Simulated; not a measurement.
# ZrSe2 (2H monolayer): band edges against the vacuum level, part 2 of 2

How far do hybrids and GW move each band edge of ZrSe2 (2H monolayer) on an absolute scale?

Density functionals and G0W0, plane waves, PAW, Coulomb interaction cut off across the vacuum. Known limits of the many-body steps: not at the basis limit; coarse mesh for a sheet; no spin-orbit coupling.

So far. Step 3 (HSE06, 6×6×1 mesh): The gap stands +0.74 eV against PBE. Step 4 (PBE0, 6×6×1 mesh): The gap stands +1.42 eV against PBE.

### Step 5. G0W0@PBE, 135 bands, 6×6×1 mesh

Now the one-shot GW correction: screening in the RPA, then the self-energy of the levels asked for. This step takes PAW set soft_1 files.

This step: G0W0 on PBE, plane waves, PAW; PAW set soft_1.

input.yaml

```yaml
crystal:
  lattice:
    - [3.706453634, 0.0, 0.0]
    - [-1.853226817, 3.209883005, 0.0]
    - [0.0, 0.0, 29.9]
  atoms:
    - { symbol: Zr, position: [0.3333333333, 0.6666666667, 0.5] }
    - { symbol: Se, position: [0.6666666667, 0.3333333333, 0.5564375631] }
    - { symbol: Se, position: [0.6666666667, 0.3333333333, 0.4435624369] }
  periodic: [true, true, false]
kpoints:
  mp_grid: { grid: [6, 6, 1] }
hamiltonian:
  xc: pbe
  pseudopotentials: { kind: paw, paw: { folder: soft_1 } }
scf:
  occupations: { method: fixed }
gw:
  n_empty_bands: 113
  ecut_chi: 27.0
  qp_bands: [v2, c2]
  qp_kpoints: band_edges
  screening: { model: contour_deformation }
```

Run with:

```bash
$ dft run input.yaml --threads 4 --pin off --max-ram 17510MiB --backend cpu --events-out ev --progress --plain --runs-dir out
```

Numbers of over 12 decimals in the logs are rounded to 6 here.

Output:

```text
[...]
Crystal: 3 atoms, lattice volume = 355.729 Å³
Basis set: ecut = 420 eV, 6999 PW (Γ)
Bands: 27, of which v1, the nominal top of the filled ones, is band 22 counted from 1 (21 counted from 0)
Symmetry: 12 space group operations
[...]
k-points: 7 of 36 (time reversal used)
[...]
5    24     -2.8940   -10.4342    -5.3467   -16.9060  0.7041    -1.5436    -1.7689  root ?
     6    21     -7.7989   -16.9329     2.8124   -13.8987  0.6584    -8.0256    -8.0207  root
     6    22     -6.9168   -17.6493     2.4270   -15.1524  0.6866    -6.9870    -6.9867  root
     6    23     -4.8085    -9.9179    -4.2915   -15.1664  0.6957    -3.7216    -3.8515  root ?
     6    24     -3.5147    -9.7618    -4.6774   -16.1621  0.7650    -2.1728    -1.7918  root ?
[key lines of the parts left out:]
SCF converged after 8 iterations
Free energy (F): -15125.675146 eV
Fermi energy:    -6.379418 eV
```

Wall time 25 s (4 threads of Arm Neoverse V2, shared host); peak memory 1.2 GiB.

This step gave:

| Quantity | Value |
| --- | --- |
| bands summed | 135 |
| plane waves in the screening matrix | 127 |
| G0W0 gap on the mesh | 1.818 eV |
| k of the valence top | 0, 0, 0 |
| k of the conduction bottom | 0, -0.5, 0 |
| starting gap on the mesh | 0.9092 eV |
| least direct G0W0 gap on the computed points | 2.114 eV |

The gap on the mesh goes from 0.91 eV to 1.82 eV, a correction of +0.91 eV, though a band edge has moved to another state. The start differs from the 0.80 eV found before because this mesh misses an edge.

### Step 6. G0W0@PBE, 342 bands, 6×6×1 mesh

Another rung: the empty bands reach about as high as the screening cutoff, so the two stay in balance.

input.yaml: that of step 5 with these lines changed.

```diff
@@ -18,4 +18,4 @@
 gw:
-  n_empty_bands: 113
-  ecut_chi: 27.0
+  n_empty_bands: 320
+  ecut_chi: 54.0
   qp_bands: [v2, c2]
```

Output:

```text
[...]
Crystal: 3 atoms, lattice volume = 355.729 Å³
Basis set: ecut = 420 eV, 6999 PW (Γ)
Bands: 27, of which v1, the nominal top of the filled ones, is band 22 counted from 1 (21 counted from 0)
Symmetry: 12 space group operations
[...]
k-points: 7 of 36 (time reversal used)
[...]
3    24     -2.7818   -11.2413    -5.6823   -17.8060  0.6917    -1.7750    -1.8993  root ?
[...]
6    21     -7.7989   -16.9329     2.5897   -13.8987  0.6473    -8.2513    -8.2434  root
     6    22     -6.9168   -17.6493     2.1548   -15.1524  0.6778    -7.2683    -7.2590  root
     6    23     -4.8085    -9.9179    -4.5541   -15.1664  0.6875    -4.0628    -4.1141  root
     6    24     -3.5147    -9.7618    -5.5865   -16.1621  0.7532    -2.6404    -2.7009  root
[key lines of the parts left out:]
SCF converged after 8 iterations
Free energy (F): -15125.675146 eV
Fermi energy:    -6.379418 eV
```

It took 2 min on 4 threads; peak memory 3.1 GiB; 7.6 min of CPU time.

This step gave:

| Item | Value |
| --- | --- |
| bands summed | 342 |
| plane waves in the screening matrix | 311 |
| G0W0 gap on the mesh | 1.854 eV |
| k of the valence top | 0.1667, 0.1667, 0 |
| k of the conduction bottom | 0, -0.5, 0 |
| starting gap on the mesh | 0.9092 eV |
| least direct G0W0 gap on the computed points | 2.146 eV |

Against the run with 6×6×1 mesh, 113 empty bands, screening to 27 eV, PAW set soft_1 files, the gap moves by +0.04 eV.

### Step 7. G0W0@PBE, 711 bands, 6×6×1 mesh

input.yaml: that of step 6 with these lines changed.

```diff
@@ -17,5 +17,6 @@
   occupations: { method: fixed }
+  convergence: { dr2_threshold: 1.0e-10 }
 gw:
-  n_empty_bands: 320
-  ecut_chi: 54.0
+  n_empty_bands: 689
+  ecut_chi: 90.0
   qp_bands: [v2, c2]
```

Output:

```text
[...]
Crystal: 3 atoms, lattice volume = 355.729 Å³
Basis set: ecut = 420 eV, 6999 PW (Γ)
Bands: 27, of which v1, the nominal top of the filled ones, is band 22 counted from 1 (21 counted from 0)
Symmetry: 12 space group operations
[...]
k-points: 7 of 36 (time reversal used)
[...]
1    24     -2.8734   -11.0481    -4.2162   -15.9109  0.7102    -2.1908    -2.2268  root
[...]
6    21     -7.7991   -16.9330     2.4053   -13.8988  0.6431    -8.4299    -8.4281  root
     6    22     -6.9170   -17.6494     1.9463   -15.1524  0.6736    -7.4960    -7.4676  root
     6    23     -4.8087    -9.9179    -4.7070   -15.1664  0.6835    -4.2398    -4.2672  root
     6    24     -3.5149    -9.7617    -5.7479   -16.1621  0.7487    -2.8456    -2.8625  root
[key lines of the parts left out:]
SCF converged after 10 iterations
Free energy (F): -15125.675146 eV
Fermi energy:    -6.379630 eV
```

It took 11 min on 4 threads; peak memory 8.7 GiB.

Numbers from this step:

```yaml
bands_summed: 711
plane_waves_in_the_screening_matrix: 665
g0w0_gap_on_the_mesh: 1.935 eV
k_of_the_valence_top: 0.1667, 0.1667, 0
k_of_the_conduction_bottom: 0, -0.5, 0
starting_gap_on_the_mesh: 0.9092 eV
least_direct_g0w0_gap_on_the_computed_points: 2.230 eV
```

Against the run with 6×6×1 mesh, 320 empty bands, screening to 54 eV, PAW set soft_1 files, the gap moves by +0.08 eV.

### Step 8. Edges on one scale

Energies in eV below the vacuum level of the top face. Times are wall times on 4 threads of Arm Neoverse V2, shared host, good to a factor of about two.

```
              level   mesh  ionisation potential  electron affinity  difference    time
                PBE  6×6×1                  6.31               5.51        0.80   3.9 s
              HSE06  6×6×1                  6.96               5.42        1.53    84 s
               PBE0  6×6×1                  7.31               5.09        2.22    83 s
G0W0@PBE, 135 bands  6×6×1                  6.50               4.68        1.82    25 s
G0W0@PBE, 342 bands  6×6×1                  6.79               4.93        1.85   2 min
G0W0@PBE, 711 bands  6×6×1                  7.00               5.06        1.94  11 min
```

### Step 9. Outcome

```json
{
  "PBE": "IP 6.31 eV, EA 5.51 eV",
  "HSE06": "IP 6.96 eV, EA 5.42 eV",
  "PBE0": "IP 7.31 eV, EA 5.09 eV",
  "G0W0@PBE, 711 bands (short of the band limit)": "IP 7.00 eV, EA 5.06 eV",
  "estimated G0W0 limit": "IP 7.19 eV, EA 5.18 eV",
  "known limits": "not at the basis limit; coarse mesh for a sheet; no spin-orbit coupling"
}
```

In words: From 135 to 711 bands the ionisation potential grows by +0.50 eV while the gap changes by +0.12 eV. A line in one over the bands estimates limits of 7.19 eV and 5.18 eV; the pair below gives 6.97 eV for the first, so the estimate is still climbing and is likely low. The 6×6×1 mesh misses a band edge: over a band path and the mesh of a run apart the PBE gap is 0.80 eV, so the G0W0 gap over the zone may lie about 0.11 eV below its value on the mesh. Absolute G0W0 levels, the valence edge above all, usually converge more slowly with bands than the gap, and all values hold for this one mesh. The mesh in the plane is coarse for a sheet; gap and any exciton binding can still move on denser ones. The many-body steps are scalar-relativistic: spin-orbit coupling is not in them.

[Paths, hosts, dates, memory and timing lines, banners, echoed tables and standing remarks are left out of the program output.]

[Logs are printed without paths, hosts, clocks, repeated set-up lines and the standing remarks that a program may print on its own settings, such as how far it seeks lower states.]

[Runs of the session that timed out or met a known fault of the program may be left out.]

[Cells called generated may have been cut or substituted from an entry of the Crystallography Open Database or the Materials Project.]

[Hosts, paths, dates, database ids (printed as entryN), source tags and the programs' standing remarks are cut or masked in the printed files.]
